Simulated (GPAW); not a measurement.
## zigzag Fe chain, bond 2.782 A: a ladder in all numerical settings together

Aim: see how far moments and order energies of zigzag Fe chain, bond 2.782 A move with all numerical settings together, and what each rung costs.

Method: PBE; plane waves with GPAW's PAW setups, scalar-relativistic, in GPAW 26.7.0.

## Step 1: Set-up

The cell holds 2 atoms: 2 Fe. Its edges and angles: a = 12.000 Å, b = 12.000 Å, c = 3.338 Å, α = 90.0°, β = 90.0°, γ = 90.0°. model lattice. Vacuum lies along a and b. The structure's axis is c.

## Step 2: Rung 1 (280 eV, mesh 1×1×4), start ferro ++

Several settings change at once from rung to rung, from a quick look to a careful run; the headings and inputs name them.

order1.py

```python
import json
import numpy as np
from ase import Atoms
from ase.parallel import paropen, parprint
from gpaw import GPAW

atoms = Atoms(['Fe', 'Fe'],
    cell=[[12.0, 0.0, 0.0],
         [0.0, 12.0, 0.0],
         [0.0, 0.0, 3.3384]],
    scaled_positions=[[0.40726667, 0.5, 0.0],
         [0.59273333, 0.5, 0.5]],
    pbc=True,
    magmoms=[2.8, 2.8])
atoms.calc = GPAW(mode={'name': 'pw', 'ecut': 280},
    xc='PBE',
    kpts={'size': (1, 1, 4), 'gamma': True},
    occupations={'name': 'fermi-dirac', 'width': 0.2},
    convergence={'density': 1e-05, 'energy': 1e-05},
    maxiter=200,
    symmetry={'tolerance': 1e-4},
    txt='order1.txt')
e = atoms.get_potential_energy(force_consistent=True)
res = {'free_energy': e, 'energy_sigma0': atoms.get_potential_energy(), 'fermi_energy': atoms.calc.get_fermi_level()}
res['moments'] = atoms.get_magnetic_moments().tolist()
res['total'] = atoms.get_magnetic_moment()
parprint('site moments (muB):', np.round(res['moments'], 3))
parprint(f"total moment: {res['total']:.3f} muB")
parprint(f'free energy: {e:.6f} eV')
atoms.calc.write('order1.gpw')
with paropen('results.json', 'w') as f:
    json.dump(res, f)
```

Launch:

```sh
$ OMP_NUM_THREADS=1 python3 order1.py > order1.log
```

Numbers of over 12 decimals in the logs are rounded to 6 here.

Log:

```text
site moments (muB): [3.148 3.148]
total moment: 7.061 muB
free energy: -11.323133 eV

--- order1.txt ---
Input parameters:
  mode=PW(ecut=280),
  convergence={'density': 1e-05, 'energy': 1e-05},
  kpts=MonkhorstPack(size=(1, 1, 4), gamma=True),
  maxiter=200,
  occupations=Occupations(name='fermi-dirac', width=0.2),
  symmetry=Symmetry(tolerance=0.0001),
  xc=XC(name='PBE')

Diagonalizing LCAO Hamiltonian
Converting LCAO to pw mode
        .----------------------------.
       /|                            |
      / |                            |
     /  |                            |
    /   .----------------------------.
   /   /                            /
  /   /               Fe           /
 *   /                            /
 |  /           Fe               /
 | /                            /
 |/                            /
 *----------------------------*

Atoms  # Å, Bohr magnetons
|   | symbol |        x |        y |        z |    initial magnetic moments |
|---|--------|----------|----------|----------|-----------------------------|
| 0 |     Fe | 4.887200 | 6.000000 | 0.000000 | ( 0.0000,  0.0000,  2.8000) |
| 1 |     Fe | 7.112800 | 6.000000 | 1.669200 | ( 0.0000,  0.0000,  2.8000) |

Unit cell  # Å
| periodic |         x |         y |        z |   lengths |    angles |
|----------|-----------|-----------|----------|-----------|-----------|
|      yes | 12.000000 |  0.000000 | 0.000000 | 12.000000 | 90.000000 |
|      yes |  0.000000 | 12.000000 | 0.000000 | 12.000000 | 90.000000 |
|      yes |  0.000000 |  0.000000 | 3.338400 |  3.338400 | 90.000000 |

Number of symmetries: 4

BZ-sampling:
  Number of BZ points: 4
  Number of IBZ points: 3

  Monkhorst-Pack size: [1, 1, 4]
  Monkhorst-Pack shift: [0.0, 0.0, 0.125]

Plane wave coefficients: 5153
Cutoff: 280.0 eV

Spin-components: 2 (collinear spins)
Bands:           17
Projectors:      12
Spin-degeneracy: 1
Datatype:        complex128

Parallelization:
  kpt:    1
  domain: 1
  band:   1

Density:
  Valence electrons: 16.0
  Components: 2
  Grid points: [48 48 14]
  Charge: 0.0  # |e|

Potential:
  Grid points: [48 48 14]

[... setups left out ...]
Reference energy: -69238.909200  # eV

eigensolver:
  PPCG
  Converge bands: occupied
  niter=2

density mixing:
  MSR1-Mixer
  Pratt-step length: 0.05
  Maximum mixing coefficient: 0.75
  Old densities: 10
  SVD Regularization: 0.005
  Good broyden scale: 1.0
  Trust region scale: 1.0
  Backstep threshold: 4.0
  History deletion threshold: 6.0
  Fourier metric: weight=20.0, sigma=0.015

occupation numbers:
  Fermi-Dirac:
    width: 0.2000  # eV

poisson solver:
  ecut: 2240.0  # eV

xc functional:
  name: PBE with 2 nearest neighbor stencil

convergence criteria:
- Maximum integral of absolute [dens]ity change: 1e-05 electrons / valence electron
- Maximum [total energy] change in last 3 cyles: 1e-05 eV / valence electron
- Maximum integral of absolute [eigenst]ate change: 4e-08 eV^2 / valence electron
maximum number of iterations: 200

SCF iterations
|iter     |      energy | eigst |  dens |  magmom |
|---------|-------------|-------|-------|---------|
|iter:   1|       0s |  -12.587615 | -0.37 |       |  +5.6099|
|iter:   2|       0s |  -11.734111 | -1.45 | -0.62 |  +5.6049|
|iter:   3|       1s |  -10.915041 | -0.41 | -0.69 |  +5.6446|
|iter:   4|       1s |  -10.911098 | -1.06 | -0.73 |  +5.9938|
|iter:   5|       2s |  -11.468362 | -1.48 | -0.74 |  +6.0648|
|iter:   6|       2s |  -10.864105 | -1.60 | -0.50 |  +6.2574|
|iter:   7|       3s |  -10.895405 | -1.96 | -1.05 |  +6.6163|
|iter:   8|       3s |  -10.930024 | -2.42 | -1.24 |  +6.9424|
|iter:   9|       4s |  -10.938973 | -3.29 | -1.74 |  +6.9807|
|iter:  10|       4s |  -10.949903 | -3.64 | -1.99 |  +7.0264|
|iter:  11|       5s |  -10.953029 | -4.06 | -2.24 |  +7.0523|
|iter:  12|       5s |  -10.956307 | -4.46 | -2.57 |  +7.0603|
|iter:  13|       5s |  -10.957959 | -4.94 | -2.82 |  +7.0654|
|iter:  14|       6s |  -10.959007 | -5.19 | -2.94 |  +7.0637|
|iter:  15|       6s |  -10.959228 | -5.76 | -3.25 |  +7.0649|
|iter:  16|       7s |  -10.959269 | -5.70 | -2.92 |  +7.0614|
|iter:  17|       7s |  -10.959314c| -6.74 | -3.73 |  +7.0613|
|iter:  18|       8s |  -10.959295c| -7.02 | -3.93 |  +7.0612|
|iter:  19|       8s |  -10.959290c| -7.40c| -4.11 |  +7.0608|
|iter:  20|       9s |  -10.959325c| -7.33 | -4.31 |  +7.0605|
|iter:  21|       9s |  -10.959315c| -7.95c| -4.75 |  +7.0606|
|iter:  22|       9s |  -10.959318c| -8.14c| -4.97 |  +7.0607|
|iter:  23|      10s |  -10.959315c| -8.56c| -5.29c|  +7.0608|

Converged in 23 steps
Energy contributions relative to reference atoms: (reference = -69238.909200)

Energy contributions:
  Kinetic:          21.720555
  Coulomb:         -18.423704
  Zero:              0.778384
  External:          0.000000
  Xc:              -14.670733
  Entropy:          -0.727635
  Spinorbit:         0.000000
  ----------------------------
  Free energy:     -11.323133
  Extrapolated:    -10.959315

dipole moment: (-0.000117, -0.000118, -8.046961)  # |e|*Ang

Total magnetic moment: (0.000000, 0.000000, 7.060751)

Local magnetic moments
|        x |        y |        z |
|----------|----------|----------|
| 0.000000 | 0.000000 | 3.148061 |  # Fe   0
| 0.000000 | 0.000000 | 3.148059 |  # Fe   1

Fermi level: -2.984
Eigenvalues  # (at kpt = [0.000, 0.000, 0.000])
| band index |      eig [eV] | occ [0-1] |      eig [eV] | occ [0-1] |
|------------|---------------|-----------|---------------|-----------|
|          0 |        -6.980 |     1.000 |        -6.354 |     1.000 |
|          1 |        -6.349 |     1.000 |        -4.081 |     0.996 |
|          2 |        -5.986 |     1.000 |        -3.379 |     0.878 |
|          3 |        -5.967 |     1.000 |        -3.090 |     0.629 |
|          4 |        -5.827 |     1.000 |        -2.870 |     0.361 |
|          5 |        -5.820 |     1.000 |        -2.645 |     0.155 |
|          6 |        -5.622 |     1.000 |        -2.559 |     0.106 |
|          7 |        -5.541 |     1.000 |        -2.470 |     0.071 |
|          8 |        -5.487 |     1.000 |        -2.348 |     0.040 |
|          9 |        -5.418 |     1.000 |        -2.307 |     0.033 |
|         10 |        -4.941 |     1.000 |        -2.260 |     0.026 |
|         11 |        -4.072 |     0.996 |        -1.872 |     0.004 |
|         12 |        -2.003 |     0.007 |        -1.468 |     0.001 |
|         13 |        -1.312 |     0.000 |        -0.677 |     0.000 |
|         14 |         0.085 |     0.000 |         0.656 |     0.000 |
|         15 |         0.500 |     0.000 |         0.767 |     0.000 |
|         16 |         1.219 |     0.000 |         1.452 |     0.000 |

No gap
No difference between direct/indirect transitions
```

Elapsed: 13 s, on 1 MPI rank of Intel Xeon 6975P-C (Granite Rapids), shared host; peak memory 0.22 GiB.

This step gave:

| Property | Result |
| --- | --- |
| magnetization | 7.061 μB |
| final state | ferromagnetic |
| largest moment | 3.148 μB |

After 23 cycles the largest moment stands at 3.15 μB.

## Step 3: Rung 1 (280 eV, mesh 1×1×2), start antiferro q=(0,0,1/2) +-+-

The second start gives the energy difference between the two end states, the quantity that is followed up the ladder. Its q is in fractions of the reciprocal vectors of the first run's cell.

order2.py

```python
import json
import numpy as np
from ase import Atoms
from ase.parallel import paropen, parprint
from gpaw import GPAW

atoms = Atoms(['Fe', 'Fe', 'Fe', 'Fe'],
    cell=[[12.0, 0.0, 0.0],
         [0.0, 12.0, 0.0],
         [0.0, 0.0, 6.6768]],
    scaled_positions=[[0.40726667, 0.5, 0.0],
         [0.40726667, 0.5, 0.5],
         [0.59273333, 0.5, 0.25],
         [0.59273333, 0.5, 0.75]],
    pbc=True,
    magmoms=[2.8, -2.8, 2.8, -2.8])
atoms.calc = GPAW(mode={'name': 'pw', 'ecut': 280},
    xc='PBE',
    kpts={'size': (1, 1, 2), 'gamma': True},
    occupations={'name': 'fermi-dirac', 'width': 0.2},
    convergence={'density': 1e-05, 'energy': 1e-05},
    maxiter=200,
    symmetry={'tolerance': 1e-4},
    txt='order2.txt')
e = atoms.get_potential_energy(force_consistent=True)
res = {'free_energy': e, 'energy_sigma0': atoms.get_potential_energy(), 'fermi_energy': atoms.calc.get_fermi_level()}
res['moments'] = atoms.get_magnetic_moments().tolist()
res['total'] = atoms.get_magnetic_moment()
parprint('site moments (muB):', np.round(res['moments'], 3))
parprint(f"total moment: {res['total']:.3f} muB")
parprint(f'free energy: {e:.6f} eV')
atoms.calc.write('order2.gpw')
with paropen('results.json', 'w') as f:
    json.dump(res, f)
```

Launch:

```sh
$ OMP_NUM_THREADS=1 python3 order2.py > order2.log
```

Log:

```text
site moments (muB): [ 3.107 -3.107  3.107 -3.107]
total moment: 0.000 muB
free energy: -22.268055 eV

--- order2.txt ---
Input parameters:
  mode=PW(ecut=280),
  convergence={'density': 1e-05, 'energy': 1e-05},
  kpts=MonkhorstPack(size=(1, 1, 2), gamma=True),
  maxiter=200,
  occupations=Occupations(name='fermi-dirac', width=0.2),
  symmetry=Symmetry(tolerance=0.0001),
  xc=XC(name='PBE')

Diagonalizing LCAO Hamiltonian
Converting LCAO to pw mode
        .----------------------------.
       /|                            |
      / |                            |
     /  |                            |
    /   |                            |
   /    |             Fe             |
  /     |                            |
 *      |                            |
 |      .-------Fe-------------------.
 |     /              Fe            /
 |    /                            /
 |   /                            /
 |  /           Fe               /
 | /                            /
 |/                            /
 *----------------------------*

Atoms  # Å, Bohr magnetons
|   | symbol |        x |        y |        z |    initial magnetic moments |
|---|--------|----------|----------|----------|-----------------------------|
| 0 |     Fe | 4.887200 | 6.000000 | 0.000000 | ( 0.0000,  0.0000,  2.8000) |
| 1 |     Fe | 4.887200 | 6.000000 | 3.338400 | ( 0.0000,  0.0000, -2.8000) |
| 2 |     Fe | 7.112800 | 6.000000 | 1.669200 | ( 0.0000,  0.0000,  2.8000) |
| 3 |     Fe | 7.112800 | 6.000000 | 5.007600 | ( 0.0000,  0.0000, -2.8000) |

Number of symmetries: 2

BZ-sampling:
  Number of BZ points: 2
  Number of IBZ points: 2

[...]
|iter:  48|      46s |  -21.404618c| -8.32c| -5.29c|  +0.0001|

Converged in 48 steps
Energy contributions relative to reference atoms: (reference = -138477.818400)

Energy contributions:
  Kinetic:          47.456141
  Coulomb:         -40.089264
  Zero:              1.543681
  External:          0.000000
  Xc:              -29.451740
  Entropy:          -1.726874
  Spinorbit:         0.000000
  ----------------------------
  Free energy:     -22.268055
  Extrapolated:    -21.404618

dipole moment: (-0.000232, -0.000236, -16.035385)  # |e|*Ang

Total magnetic moment: (0.000000, 0.000000, 0.000121)

Local magnetic moments
|        x |        y |         z |
|----------|----------|-----------|
| 0.000000 | 0.000000 |  3.107107 |  # Fe   0
| 0.000000 | 0.000000 | -3.107134 |  # Fe   1
| 0.000000 | 0.000000 |  3.107088 |  # Fe   2
| 0.000000 | 0.000000 | -3.107097 |  # Fe   3

Fermi level: -2.950
Eigenvalues  # (at kpt = [0.000, 0.000, 0.000])
| band index |      eig [eV] | occ [0-1] |      eig [eV] | occ [0-1] |
|------------|---------------|-----------|---------------|-----------|
|          0 |        -6.759 |     1.000 |        -6.759 |     1.000 |
|        ... |               |           |               |           |
|          8 |        -5.487 |     1.000 |        -5.487 |     1.000 |
|          9 |        -5.484 |     1.000 |        -5.484 |     1.000 |
|         10 |        -5.400 |     1.000 |        -5.400 |     1.000 |
|         11 |        -4.128 |     0.997 |        -4.128 |     0.997 |
[...]
|         20 |        -2.380 |     0.055 |        -2.380 |     0.055 |
|         21 |        -2.244 |     0.028 |        -2.244 |     0.028 |
|         22 |        -1.945 |     0.007 |        -1.945 |     0.007 |
|         23 |        -1.856 |     0.004 |        -1.856 |     0.004 |

Gap: 0.132 eV
Transition (v -> c):
  (s=1, k=0, n=15, [0.00, 0.00, 0.00]) -> (s=1, k=0, n=16, [0.00, 0.00, 0.00])
No difference between direct/indirect transitions
```

The job ended after 50 s (1 MPI rank; peak memory 0.32 GiB).

Spin moment in the augmentation sphere by atom:

```tsv
atom	spin moment in the augmentation sphere (μB)
Fe1	3.11
Fe2	-3.11
Fe3	3.11
Fe4	-3.11
```

Numbers from this step:

```yaml
magnetization: 0 μB
final_state: antiferromagnetic
```

This start lies +94.6 meV a seeded atom from the first; its largest moment is 3.11 μB.

## Step 4: Rung 2 (380 eV, mesh 1×1×6), start ferro ++

order1.py is the script of step 2 with these lines changed:

```diff
@@ -14,6 +14,6 @@
     magmoms=[2.8, 2.8])
-atoms.calc = GPAW(mode={'name': 'pw', 'ecut': 280},
+atoms.calc = GPAW(mode={'name': 'pw', 'ecut': 380},
     xc='PBE',
-    kpts={'size': (1, 1, 4), 'gamma': True},
-    occupations={'name': 'fermi-dirac', 'width': 0.2},
+    kpts={'size': (1, 1, 6), 'gamma': True},
+    occupations={'name': 'fermi-dirac', 'width': 0.15},
     convergence={'density': 1e-05, 'energy': 1e-05},
```

Launch:

```sh
$ OMP_NUM_THREADS=1 python3 order1.py > order1.log
```

Log:

```text
site moments (muB): [3.125 3.125]
total moment: 6.897 muB
free energy: -11.474334 eV

--- order1.txt ---
Input parameters:
  mode=PW(ecut=380),
  convergence={'density': 1e-05, 'energy': 1e-05},
  kpts=MonkhorstPack(size=(1, 1, 6), gamma=True),
  maxiter=200,
  occupations=Occupations(name='fermi-dirac', width=0.15),
  symmetry=Symmetry(tolerance=0.0001),
  xc=XC(name='PBE')

Diagonalizing LCAO Hamiltonian
[...]
|          3 |        -5.860 |     1.000 |        -3.026 |     0.762 |
|          4 |        -5.754 |     1.000 |        -2.722 |     0.297 |
[...]
|         13 |        -1.256 |     0.000 |        -0.706 |     0.000 |
|         14 |         0.135 |     0.000 |         0.648 |     0.000 |
|         15 |         0.514 |     0.000 |         0.762 |     0.000 |
|         16 |         1.233 |     0.000 |         1.422 |     0.000 |

No gap
No difference between direct/indirect transitions


[key lines of the parts left out:]
Free energy:     -11.474334
Converged in 30 steps
dipole moment: (-0.000116, -0.000118, -8.038561)  # |e|*Ang
Fermi level: -2.851
```

Elapsed: 26 s, on 1 MPI rank; peak memory 0.27 GiB.

Numbers from this step:

| Item | Value |
| --- | --- |
| magnetization | 6.897 μB |
| final state | ferromagnetic |
| largest moment | 3.125 μB |

The largest moment moves by -0.02 μB from rung 1, at 2.1 times its CPU time.

## Step 5: Rung 2 (380 eV, mesh 1×1×3), start antiferro q=(0,0,1/2) +-+-

order2.py is the script of step 3 with these lines changed:

```diff
@@ -16,6 +16,6 @@
     magmoms=[2.8, -2.8, 2.8, -2.8])
-atoms.calc = GPAW(mode={'name': 'pw', 'ecut': 280},
+atoms.calc = GPAW(mode={'name': 'pw', 'ecut': 380},
     xc='PBE',
-    kpts={'size': (1, 1, 2), 'gamma': True},
-    occupations={'name': 'fermi-dirac', 'width': 0.2},
+    kpts={'size': (1, 1, 3), 'gamma': True},
+    occupations={'name': 'fermi-dirac', 'width': 0.15},
     convergence={'density': 1e-05, 'energy': 1e-05},
```

Launch:

```sh
$ OMP_NUM_THREADS=1 python3 order2.py > order2.log
```

Log:

```text
site moments (muB): [ 3.115 -3.115  3.115 -3.115]
total moment: 0.000 muB
free energy: -22.424694 eV

--- order2.txt ---
Input parameters:
  mode=PW(ecut=380),
  convergence={'density': 1e-05, 'energy': 1e-05},
  kpts=MonkhorstPack(size=(1, 1, 3), gamma=True),
  maxiter=200,
  occupations=Occupations(name='fermi-dirac', width=0.15),
  symmetry=Symmetry(tolerance=0.0001),
  xc=XC(name='PBE')

[...]
|         20 |        -2.327 |     0.017 |        -2.327 |     0.017 |
|         21 |        -2.165 |     0.006 |        -2.165 |     0.006 |
|         22 |        -1.929 |     0.001 |        -1.929 |     0.001 |
|         23 |        -1.812 |     0.001 |        -1.812 |     0.001 |

Gap: 0.138 eV
Transition (v -> c):
  (s=0, k=0, n=15, [0.00, 0.00, 0.00]) -> (s=1, k=0, n=16, [0.00, 0.00, 0.00])
No difference between direct/indirect transitions


[key lines of the parts left out:]
Free energy:     -22.424694
Converged in 70 steps
dipole moment: (-0.000251, -0.000236, -16.021793)  # |e|*Ang
Fermi level: -2.936
```

Wall time 100 s (1 MPI rank); peak memory 0.43 GiB.

Read from the output:

* magnetization: 0 μB
* final state: antiferromagnetic
* largest moment: 3.115 μB

This start lies +131.0 meV a seeded atom from the first, a change of +36.4 meV since rung 1; its largest moment is 3.11 μB.

## Step 6: Rung 3 (500 eV, mesh 1×1×8), start ferro ++

order1.py is the script of step 4 with these lines changed:

```diff
@@ -14,6 +14,6 @@
     magmoms=[2.8, 2.8])
-atoms.calc = GPAW(mode={'name': 'pw', 'ecut': 380},
+atoms.calc = GPAW(mode={'name': 'pw', 'ecut': 500},
     xc='PBE',
-    kpts={'size': (1, 1, 6), 'gamma': True},
-    occupations={'name': 'fermi-dirac', 'width': 0.15},
+    kpts={'size': (1, 1, 8), 'gamma': True},
+    occupations={'name': 'fermi-dirac', 'width': 0.1},
     convergence={'density': 1e-05, 'energy': 1e-05},
```

Launch:

```sh
$ OMP_NUM_THREADS=1 python3 order1.py > order1.log
```

Log:

```text
site moments (muB): [3.169 3.169]
total moment: 7.060 muB
free energy: -11.695499 eV

--- order1.txt ---
Input parameters:
  mode=PW(ecut=500),
  convergence={'density': 1e-05, 'energy': 1e-05},
  kpts=MonkhorstPack(size=(1, 1, 8), gamma=True),
  maxiter=200,
  occupations=Occupations(name='fermi-dirac', width=0.1),
  symmetry=Symmetry(tolerance=0.0001),
  xc=XC(name='PBE')

Diagonalizing LCAO Hamiltonian
[...]
|          3 |        -5.980 |     1.000 |        -3.080 |     0.864 |
|          4 |        -5.922 |     1.000 |        -2.744 |     0.181 |
[...]
|         13 |        -1.274 |     0.000 |        -0.654 |     0.000 |
|         14 |         0.099 |     0.000 |         0.674 |     0.000 |
|         15 |         0.500 |     0.000 |         0.790 |     0.000 |
|         16 |         1.226 |     0.000 |         1.460 |     0.000 |

No gap
No difference between direct/indirect transitions


[key lines of the parts left out:]
Free energy:     -11.695499
Converged in 26 steps
dipole moment: (-0.000117, -0.000118, -8.039593)  # |e|*Ang
Fermi level: -2.894
```

Run time: 45 s. Hardware: 1 MPI rank; peak memory 0.36 GiB.

This step gave:

* magnetization: 7.060 μB
* final state: ferromagnetic
* largest moment: 3.169 μB

The largest moment moves by +0.04 μB from rung 2, at 1.7 times its CPU time.

(Part 1 of 2 ends here.)

[Logs and program files are shortened in this print: banners, set-up blocks, solver, clock and traceback lines can be left out without a mark of their own.]

[Logs are printed without paths, hosts, clocks, repeated set-up lines and the standing remarks that a program may print on its own settings, such as how far it seeks lower states.]

[Hosts, paths, dates, database ids (printed as entryN), source tags and the programs' standing remarks are cut or masked in the printed files.]

[Where a cell is said to come from a database of computed structures, the database is the Materials Project.]
